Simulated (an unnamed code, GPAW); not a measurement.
# Cutoff, mesh and smearing for 2H-TiI2 monolayer

Aim: the settings at which the work function of 2H-TiI2 monolayer stops moving. Where a layer proves gapped, the work function hangs on where the smearing puts the Fermi level, and the band edges take its place.

Calculated with GPAW 26.7.0 and the unnamed code; unnamed-code plane waves; layer without images along its normal, relaxation of atoms and in-plane cell, in the first sound run; inputs show where later runs differ.

## Step 1: The structure

The cell holds 3 atoms: 2 I and 1 Ti. Its edges and angles: a = 3.865 Å, b = 3.865 Å, c = 17.798 Å, α = 90.0°, β = 90.0°, γ = 120.0°. Vacuum lies along c.

As a file:

```cif
data_structure
_symmetry_space_group_name_H-M 'P 1'
_symmetry_Int_Tables_number 1
_cell_length_a 3.8650
_cell_length_b 3.8650
_cell_length_c 17.7977
_cell_angle_alpha 90.000
_cell_angle_beta 90.000
_cell_angle_gamma 120.000
_cell_volume 230.24
loop_
_atom_site_label
_atom_site_type_symbol
_atom_site_fract_x
_atom_site_fract_y
_atom_site_fract_z
_atom_site_occupancy
I1 I 0.33333 0.66667 0.39331 1
Ti2 Ti 0.00000 0.00000 0.50000 1
I3 I 0.33333 0.66667 0.60669 1
```

## Step 2: Relaxing the atoms

Forces are removed first; all later runs use this geometry.

Input file input.yaml:

```yaml
crystal:
  lattice:
    - [3.86496, 0.0, 0.0]
    - [-1.93248, 3.3471535446, 0.0]
    - [0.0, 0.0, 17.7976807319]
  atoms:
    - { symbol: I, position: [0.3333333333, 0.6666666667, 0.3933096736] }
    - { symbol: Ti, position: [0.0, 0.0, 0.5] }
    - { symbol: I, position: [0.3333333333, 0.6666666667, 0.6066903264] }
  periodic: [true, true, false]
kpoints:
  mp_grid: { grid: [9, 9, 1] }
hamiltonian:
  xc: pbe
scf:
  occupations: { method: fermi_dirac, width: 0.05 }
relax:
  f_tol: 0.01
  max_steps: 90
  cell: {}
```

Run with:

```sh
$ dft run input.yaml --threads 4 --pin off --max-ram 8192MiB --backend cpu --events-out ev --progress --plain --runs-dir out
```

Numbers of over 12 decimals in the logs are rounded to 6 here.

Log:

```text
Warning: crystal.periodic: the lattice vector that does not repeat stood 0.000° off the slab's normal, 17.798 Å along it as the deck builds it. The run solves the slab on a vector along the normal, 31.395 Å long, with every atom where it was (on the deck's vector they left 14.00 Å outside them, and the widest stretch free of ions among them is 1.90 Å). A fractional position that the run reports is one of the run's ce [...]
crystal.periodic: the lattice vector that does not repeat stood 0.000° off the slab's normal, 17.798 Å along it as the deck builds it. The run solves the slab on a vector along the normal, 31.395 Å long, with every atom where it was (on the deck's vector they left 14.00 Å outside them, and the widest stretch free of ions among them is 1.90 Å). A fractional position that the run reports is one of the run's cell, which [...]
Engine: dft, x86_64-unknown-linux-gnu
Pseudopotentials: kind: paw
Pseudopotential: I, paw, valence charge 17, recommended cutoff 420 eV (normal), I.paw
Pseudopotential: Ti, paw, valence charge 12, recommended cutoff 420 eV (normal), Ti.paw
Functional definition: PBE
  parameter kappa = 0.804
  parameter beta = 0.066725
  exchange = pbe_x(kappa = kappa, mu = beta*pi^2/3)
  correlation = pbe_c(beta = beta)
Crystal: 3 atoms, lattice volume = 406.150 Å³
Basis set: ecut = 420 eV, 7989 PW (Γ), exchange–correlation on 54×54×432 points (8 copies of the dense FFT grid, shifted against one another)
Bands: 28, of which v1, the nominal top of the filled ones, is band 23 counted from 1 (22 counted from 0)
Symmetry: 12 space group operations
Space group: P-6m2 (ITA 187), of the structure as read, at distance tolerance 7.4e-5 Å
k-points: 12 of 81 (time reversal used)
Non-local potential: I, projectors of the file, l = 0: 2, l = 1: 2, l = 2: 2, l = 3: 2
Non-local potential: Ti, projectors of the file, l = 0: 3, l = 1: 2, l = 2: 3, l = 3: 1
PAW form: soft (Blöchl's): semilocal exchange-correlation on the pseudo side does not see the compensation charge
PAW one-centre angular grid: I, 590 points (default); XC on 64 Gauss nodes
PAW one-centre angular grid: Ti, 590 points (default); XC on 64 Gauss nodes
Initial density: superposition of atomic densities (neutral atoms: chi_scale 0, normalization atom), corrected by the library's trained network
Initial wavefunctions: pseudopotential atomic-orbital guess
Functional: x = pbe(κ = 0.804, μ = 0.219515), c = pbe(β = 0.066725)
SCF iter   1: F=—  HF=-17527.357102 eV  |F-HF|=—  |Δ(HF+E_count)|=         —  Δρ=1.98e-3  dr2=2.23e-2  ethr=1.77e-3  ⟨swp⟩=14.2  Hψ=2189  notcnv=0
preconditioner: auto → Resta (q_TF=auto, 1.898 Å⁻¹)  ε∞=2.2  [insulator: Δε(μ)=0.589 eV  Ē_g=7.187 eV  σ=0.050 eV  W_gap=0.99  n_scr=36 (ndim 8)  ℏωp=7.8 eV  f_vac=0.753  D(μ)=0.02/eV (n_scr^D=0)  ε∞_Penn≈2.2  vacuum switching on, ρ_ref=3.7e-3 e/Å³]
SCF iter   2: F=—  HF=-17527.355835 eV  |F-HF|=—  |Δ(HF+E_count)|=   1.27e-3  Δρ=1.19e-3  dr2=5.52e-3  ethr=4.85e-5  ⟨swp⟩=4.5  Hψ=978  notcnv=0
SCF iter   3: F=—  HF=-17527.357890 eV  |F-HF|=—  |Δ(HF+E_count)|=   2.06e-3  Δρ=1.10e-3  dr2=1.00e-2  ethr=1.20e-5  ⟨swp⟩=3.0  Hψ=642  notcnv=0
SCF iter   4: F=—  HF=-17527.356954 eV  |F-HF|=—  |Δ(HF+E_count)|=   9.36e-4  Δρ=3.23e-4  dr2=2.36e-4  ethr=1.20e-5  ⟨swp⟩=3.2  Hψ=557  notcnv=0
SCF iter   5: F=—  HF=-17527.357207 eV  |F-HF|=—  |Δ(HF+E_count)|=   2.53e-4  Δρ=6.11e-5  dr2=8.68e-6  ethr=5.13e-7  ⟨swp⟩=3.2  Hψ=590  notcnv=0
SCF iter   6: F=—  HF=-17527.357279 eV  |F-HF|=—  |Δ(HF+E_count)|=   7.19e-5  Δρ=1.44e-5  dr2=7.06e-7  ethr=1.89e-8  ⟨swp⟩=3.0  Hψ=602  notcnv=0
SCF iter   7: F=-17527.357282 eV  HF=-17527.357282 eV  |F-HF|=1.35e-7  |Δ(HF+E_count)|=   2.94e-6  Δρ=3.95e-6  dr2=5.15e-8  ethr=2.17e-10  ⟨swp⟩=7.8  Hψ=1512  notcnv=0
SCF 1 converged in 7 iterations: F = -17527.357282 eV  dr2 = 5.15e-8
  greatest PAW one-centre occupation: 0.999 electrons in one spin orbital (limit 2), on the I atom at site 2 (counted from 0), in its partial waves of l = 2
relax step   1: F+E_penalty+E_count = -17527.35728206 eV  Δ(F+E_penalty+E_count) = +0.000e0 eV  max|allowed force component| = 7.583e-1 eV/Å  Δτ_max = 0.0000 Å  P = -2.502 N/m  Ω = 406.150 Å³  fix = [c, alpha, beta]  reactions: c +0.000 N/m  (7 SCF iters, dr2 threshold 1.00e-7 eV, accepted)
Crystal: 3 atoms, lattice volume = 399.633 Å³
Basis set: ecut = 420 eV, 7773 PW (Γ), exchange–correlation on 54×54×432 points (8 copies of the dense FFT grid, shifted against one another)
Initial density: handed on by an earlier stage of this run
Initial wavefunctions: those handed on with the density
iter 1 solved again at ethr=9.54e-4 eV; its pass at ethr=3.10e-3 eV (dr2=4.39e-1 eV) is discarded
SCF iter   1: F=—  HF=-17527.462443 eV  |F-HF|=—  |Δ(HF+E_count)|=         —  Δρ=7.24e-3  dr2=4.44e-1  ethr=9.54e-4  ⟨swp⟩=1.9  Hψ=2589  notcnv=0
preconditioner: auto → Resta (q_TF=auto, 1.903 Å⁻¹)  ε∞=2.1  [insulator: Δε(μ)=0.462 eV  Ē_g=7.490 eV  σ=0.050 eV  W_gap=0.98  n_scr=24 (ndim 8)  ℏωp=7.9 eV  f_vac=0.764  D(μ)=0.03/eV (n_scr^D=0)  ε∞_Penn≈2.1  vacuum switching on, ρ_ref=4.1e-3 e/Å³]
SCF iter   2: F=—  HF=-17527.485927 eV  |F-HF|=—  |Δ(HF+E_count)|=   2.35e-2  Δρ=8.14e-3  dr2=5.32e-1  ethr=9.54e-4  ⟨swp⟩=4.3  Hψ=698  notcnv=0
SCF iter   3: F=—  HF=-17527.401394 eV  |F-HF|=—  |Δ(HF+E_count)|=   8.45e-2  Δρ=2.02e-3  dr2=1.06e-2  ethr=9.54e-4  ⟨swp⟩=3.9  Hψ=640  notcnv=0
SCF iter   4: F=—  HF=-17527.400946 eV  |F-HF|=—  |Δ(HF+E_count)|=   4.47e-4  Δρ=8.65e-4  dr2=6.76e-3  ethr=2.31e-5  ⟨swp⟩=3.1  Hψ=791  notcnv=0
SCF iter   5: F=—  HF=-17527.400046 eV  |F-HF|=—  |Δ(HF+E_count)|=   9.00e-4  Δρ=2.73e-4  dr2=4.90e-4  ethr=1.47e-5  ⟨swp⟩=2.7  Hψ=440  notcnv=0
SCF iter   6: F=—  HF=-17527.399935 eV  |F-HF|=—  |Δ(HF+E_count)|=   1.12e-4  Δρ=5.69e-5  dr2=1.62e-5  ethr=1.07e-6  ⟨swp⟩=2.8  Hψ=539  notcnv=0
SCF iter   7: F=—  HF=-17527.400003 eV  |F-HF|=—  |Δ(HF+E_count)|=   6.87e-5  Δρ=1.99e-5  dr2=2.11e-6  ethr=3.53e-8  ⟨swp⟩=3.5  Hψ=759  notcnv=0
SCF iter   8: F=-17527.400003 eV  HF=-17527.400003 eV  |F-HF|=1.18e-7  |Δ(HF+E_count)|=   1.46e-7  Δρ=6.10e-6  dr2=1.93e-7  ethr=6.52e-10  ⟨swp⟩=7.2  Hψ=1429  notcnv=0
SCF 2 converged in 8 iterations: F = -17527.400003 eV  dr2 = 1.93e-7
relax step   2: F+E_penalty+E_count = -17527.40000310 eV  Δ(F+E_penalty+E_count) = -4.272e-2 eV  max|allowed force component| = 8.222e-1 eV/Å  Δτ_max = 0.1945 Å  P = -0.493 N/m  Ω = 399.633 Å³  energy of the carried Pulay correction = +1.529e-4 eV  fix = [c, alpha, beta]  reactions: c +0.000 N/m  (8 SCF iters, dr2 threshold 3.00e-7 eV, accepted)
Crystal: 3 atoms, lattice volume = 390.938 Å³
Basis set: ecut = 420 eV, 7593 PW (Γ), exchange–correlation on 54×54×432 points (8 copies of the dense FFT grid, shifted against one another)
iter 1 solved again at ethr=1.25e-4 eV; its pass at ethr=3.10e-3 eV (dr2=5.74e-2 eV) is discarded
SCF iter   1: F=—  HF=-17527.492530 eV  |F-HF|=—  |Δ(HF+E_count)|=         —  Δρ=3.24e-3  dr2=5.77e-2  ethr=1.25e-4  ⟨swp⟩=2.3  Hψ=2449  notcnv=0
preconditioner: auto → Resta (q_TF=auto, 1.910 Å⁻¹)  ε∞=2.1  [insulator: Δε(μ)=0.687 eV  Ē_g=7.624 eV  σ=0.050 eV  W_gap=1.00  n_scr=18 (ndim 8)  ℏωp=8.0 eV  f_vac=0.755  D(μ)=0.01/eV (n_scr^D=0)  ε∞_Penn≈2.1  vacuum switching on, ρ_ref=4.2e-3 e/Å³]
SCF iter   2: F=—  HF=-17527.495045 eV  |F-HF|=—  |Δ(HF+E_count)|=   2.51e-3  Δρ=3.23e-3  dr2=8.14e-2  ethr=1.25e-4  ⟨swp⟩=3.8  Hψ=648  notcnv=0
SCF iter   3: F=—  HF=-17527.484059 eV  |F-HF|=—  |Δ(HF+E_count)|=   1.10e-2  Δρ=1.11e-3  dr2=3.45e-3  ethr=1.25e-4  ⟨swp⟩=3.8  Hψ=631  notcnv=0
SCF iter   4: F=—  HF=-17527.483862 eV  |F-HF|=—  |Δ(HF+E_count)|=   1.97e-4  Δρ=2.03e-4  dr2=9.59e-5  ethr=7.50e-6  ⟨swp⟩=3.3  Hψ=553  notcnv=0
SCF iter   5: F=—  HF=-17527.483936 eV  |F-HF|=—  |Δ(HF+E_count)|=   7.41e-5  Δρ=5.24e-5  dr2=9.25e-6  ethr=2.09e-7  ⟨swp⟩=3.3  Hψ=565  notcnv=0
SCF iter   6: F=-17527.483938 eV  HF=-17527.483938 eV  |F-HF|=1.37e-7  |Δ(HF+E_count)|=   1.68e-6  Δρ=7.74e-6  dr2=2.56e-7  ethr=6.52e-10  ⟨swp⟩=6.2  Hψ=1759  notcnv=0
SCF 3 converged in 6 iterations: F = -17527.483938 eV  dr2 = 2.56e-7
  greatest PAW one-centre occupation: 0.999 electrons in one spin orbital (limit 2), on the I atom at site 0 (counted from 0), in its partial waves of l = 2
relax step   3: F+E_penalty+E_count = -17527.48393805 eV  Δ(F+E_penalty+E_count) = -8.393e-2 eV  max|allowed force component| = 1.059e-1 eV/Å  Δτ_max = 0.1103 Å  P = -0.707 N/m  Ω = 390.938 Å³  energy of the carried Pulay correction = +3.608e-4 eV  fix = [c, alpha, beta]  reactions: c +0.000 N/m  (6 SCF iters, dr2 threshold 3.00e-7 eV, accepted)
[...]
relax step   4: F+E_penalty+E_count = -17527.48898372 eV  Δ(F+E_penalty+E_count) = -5.046e-3 eV  max|allowed force component| = 2.580e-2 eV/Å  Δτ_max = 0.0050 Å  P = -0.196 N/m  Ω = 386.214 Å³  energy of the carried Pulay correction = +4.757e-4 eV  fix = [c, alpha, beta]  reactions: c +0.000 N/m  (6 SCF iters, dr2 threshold 3.00e-7 eV, accepted)
[...]
relax step   5: F+E_penalty+E_count = -17527.48940322 eV  Δ(F+E_penalty+E_count) = -4.195e-4 eV  max|allowed force component| = 1.652e-3 eV/Å  Δτ_max = 0.0013 Å  P = +0.008 N/m  Ω = 384.389 Å³  energy of the carried Pulay correction = +5.205e-4 eV  fix = [c, alpha, beta]  reactions: c +0.000 N/m  (6 SCF iters, dr2 threshold 5.02e-8 eV, accepted)
Initial wavefunctions: pseudopotential atomic-orbital guess (no wavefunctions were taken with the density)
iter 1 solved again at ethr=8.16e-7 eV; its pass at ethr=3.10e-3 eV (dr2=3.76e-4 eV) is discarded
SCF iter   1: F=—  HF=-17527.488731 eV  |F-HF|=—  |Δ(HF+E_count)|=         —  Δρ=2.25e-5  dr2=3.05e-7  ethr=8.16e-7  ⟨swp⟩=5.5  Hψ=3491  notcnv=0
eigensolver tolerance schedule: the retry pair's looser diagonalisation over-reported the residual by 1228.62 of it (diagonalisation noise at 0.48 of the residual, at the tolerance the schedule requests for it); recorded, not acted on — ethr = c·dr2/N_el stays at c = 1.0e-1
preconditioner: auto → Resta (q_TF=auto, 1.915 Å⁻¹)  ε∞=2.1  [insulator: Δε(μ)=0.684 eV  Ē_g=7.609 eV  σ=0.050 eV  W_gap=1.00  n_scr=18 (ndim 8)  ℏωp=8.0 eV  f_vac=0.756  D(μ)=0.01/eV (n_scr^D=0)  ε∞_Penn≈2.1  vacuum switching on, ρ_ref=4.2e-3 e/Å³]
SCF iter   2: F=—  HF=-17527.488794 eV  |F-HF|=—  |Δ(HF+E_count)|=   6.32e-5  Δρ=1.14e-5  dr2=1.43e-7  ethr=6.64e-10  ⟨swp⟩=4.9  Hψ=990  notcnv=0
SCF iter   3: F=—  HF=-17527.488795 eV  |F-HF|=—  |Δ(HF+E_count)|=   1.44e-7  Δρ=7.81e-6  dr2=4.39e-7  ethr=3.10e-10  ⟨swp⟩=4.0  Hψ=766  notcnv=0  recentre
SCF iter   4: F=—  HF=-17527.488795 eV  |F-HF|=—  |Δ(HF+E_count)|=   5.00e-8  Δρ=1.74e-6  dr2=5.49e-9  ethr=3.10e-10  ⟨swp⟩=2.6  Hψ=498  notcnv=0
SCF iter   5: F=—  HF=-17527.488795 eV  |F-HF|=—  |Δ(HF+E_count)|=   2.09e-9  Δρ=4.75e-7  dr2=3.89e-10  ethr=1.19e-11  ⟨swp⟩=4.1  Hψ=837  notcnv=0
SCF iter   6: F=—  HF=-17527.488795 eV  |F-HF|=—  |Δ(HF+E_count)|=  3.53e-10  Δρ=1.16e-7  dr2=3.35e-11  ethr=1.00e-12  ⟨swp⟩=3.3  Hψ=693  notcnv=0
SCF iter   7: F=-17527.488795 eV  HF=-17527.488795 eV  |F-HF|=6.18e-11  |Δ(HF+E_count)|=  6.55e-11  Δρ=2.07e-8  dr2=1.63e-12  ethr=1.00e-12  ⟨swp⟩=9.2  Hψ=1889  notcnv=0
SCF 6 converged in 7 iterations: F = -17527.488795 eV  dr2 = 1.63e-12
relax step   6: F+E_penalty+E_count = -17527.48879452 eV  Δ(F+E_penalty+E_count) = +6.087e-4 eV  max|allowed force component| = 1.781e-3 eV/Å  Δτ_max = 0.0000 Å  P = +0.011 N/m  Ω = 384.389 Å³  fix = [c, alpha, beta]  reactions: c +0.000 N/m  stress off target by 1.08e-2 N/m on what of the cell is left free  SCF on the basis re-selected at this cell (its energy is not comparable with the rows above)  (7 SCF iters)
basis re-selected at this cell: Δ(F+E_penalty+E_count) = +6.087e-4 eV, ΔP = +0.003 N/m vs the last step (what re-selecting the basis moved, of the pressure what is left beyond the Pulay correction that the steps carried, after the strain that the cell walked since its last selection, with what the two solves' SCF thresholds leave and, on support functions, any second-order correction that the steps lacked; it is no m [...]
SCF converged after 7 iterations
Free energy (F): -17527.488795 eV
Harris-Foulkes:  -17527.488795 eV  (|F-HF|=6.18e-11)
Internal energy: -17527.488672 eV  (E = F + TS)
E sigma→0 (E₀):  -17527.488733 eV
Entropy (-TS):   -0.000122 eV (-0.041 meV/atom)
Fermi energy:    -3.376838 eV
--- Per-component energies (eV) ---
  E_band       = -1521.039509
  E_kinetic    = 650.318167
  E_local      = -97801.822301  (includes V_loc(G=0)·N_el)
  E_nonlocal   = -171.178857
  E_hartree    = 48593.069359
  E_xc         = -353.448138
  E_vxc        = -379.071085  (∫ρ·V_xc dr)
  E_paw        = -10681.177349  (= ΣΔE_a)
  E_vpaw       = -1005.424187  (= ΣTr[D̂ρ^β])
  E_aug_tail   = 0.000082  (compensation charges beyond the density's cutoff)
  E_ewald      = 42236.750365
  E_smearing   = -0.000122  (= −TS)
  E_closure    = -0.000000  (closes the sum)
  Σ components = -17527.488795   (vs F -17527.488795, Δ=0.00e0)
--- Forces (eV/Å), atoms counted from 1 ---
  atom   1  I     -0.00000000     0.00000000    -0.00178061
  atom   2  Ti     0.00000000     0.00000000     0.00000000
  atom   3  I     -0.00000000     0.00000000     0.00178061
  max |Σ_I F_I| component: 2.20e-17 eV/Å
--- 2D stress c σ (N/m, compression-positive) ---
        0.010783      -0.000000       0.000000
       -0.000000       0.010783       0.000000
        0.000000       0.000000       0.000000
  P = ½ c Tr σ = 0.0108 N/m
--- Relaxed structure (5 steps of the walk, 5 accepted, 1 SCFs on fresh bases) ---
  F+E_penalty+E_count = -17527.48879452 eV   max|allowed force component| = 1.781e-3 eV/Å   (the final SCF, on the basis selected at the relaxed cell)
  cell:  # Å, volume = 384.3886 Å³
    - [3.759994, 0.0, 0.0]
    - [-1.879997, 3.256251, 0.0]
    - [0.0, 0.0, 31.395361]
  atoms:
    - { symbol: I, position: [0.333333, 0.666667, 0.225844] }
    - { symbol: Ti, position: [0, -2.8783559898885975e-17, 0.283444] }
    - { symbol: I, position: [0.333333, 0.666667, 0.341044] }
```

It took 16 s on 4 threads of Intel Xeon Platinum 8488C (Sapphire Rapids), shared host; peak memory 0.74 GiB.

Step by step:

| step | energy less that of the first step (eV) | largest force component (eV/Å) | volume (Å³) |
| --- | --- | --- | --- |
| 1 | 0.0000 | 0.7583 | 406.15 |
| 2 | -0.0427 | 0.8222 | 399.63 |
| 3 | -0.1267 | 0.1059 | 390.94 |
| 4 | -0.1317 | 0.0258 | 386.21 |
| 5 | -0.1321 | 0.0017 | 384.39 |
| 6* | -0.1315 | 0.0018 | 384.39 |

Relaxation steps marked * repeat the geometry before them on a plane-wave basis chosen anew for their cell, so energy and pressure can jump there.

Forces are held to the 12 operations that the run works with; a distortion that breaks them can't arise in this run.

| cell as run | before | after | change |
| --- | --- | --- | --- |
| a (Å) | 3.865 | 3.760 | -2.7 % |
| b (Å) | 3.865 | 3.760 | -2.7 % |

The atoms that moved most (Å, along periodic axes as changes of fractional coordinates times the final cell, across vacuum about the mean position):

| atom | dx | dy | dz | length |
| --- | --- | --- | --- | --- |
| I1 | 0.000 | 0.000 | 0.090 | 0.090 |
| I3 | 0.000 | 0.000 | -0.090 | 0.090 |

Final coordinates:

```cif
data_structure
_symmetry_space_group_name_H-M 'P 1'
_symmetry_Int_Tables_number 1
_cell_length_a 3.7600
_cell_length_b 3.7600
_cell_length_c 31.3954
_cell_angle_alpha 90.000
_cell_angle_beta 90.000
_cell_angle_gamma 120.000
_cell_volume 384.39
loop_
_atom_site_label
_atom_site_type_symbol
_atom_site_fract_x
_atom_site_fract_y
_atom_site_fract_z
_atom_site_occupancy
I1 I 0.33333 0.66667 0.22584 1
Ti2 Ti 0.00000 0.00000 0.28344 1
I3 I 0.33333 0.66667 0.34104 1
```

Numbers from this step:

```yaml
free_energy: -17527.4888 eV
gap_by_band_count: 0.6837 eV
symmetry_operations: 12
```

The relaxation lowered the energy of the cell by 0.132 eV.

(Continued in part 2 of 3.)

[Logs are printed without paths, hosts, clocks, repeated set-up lines and the standing remarks that a program may print on its own settings, such as how far it seeks lower states.]

[Hosts, paths, dates, database ids (printed as entryN), source tags and the programs' standing remarks are cut or masked in the printed files.]
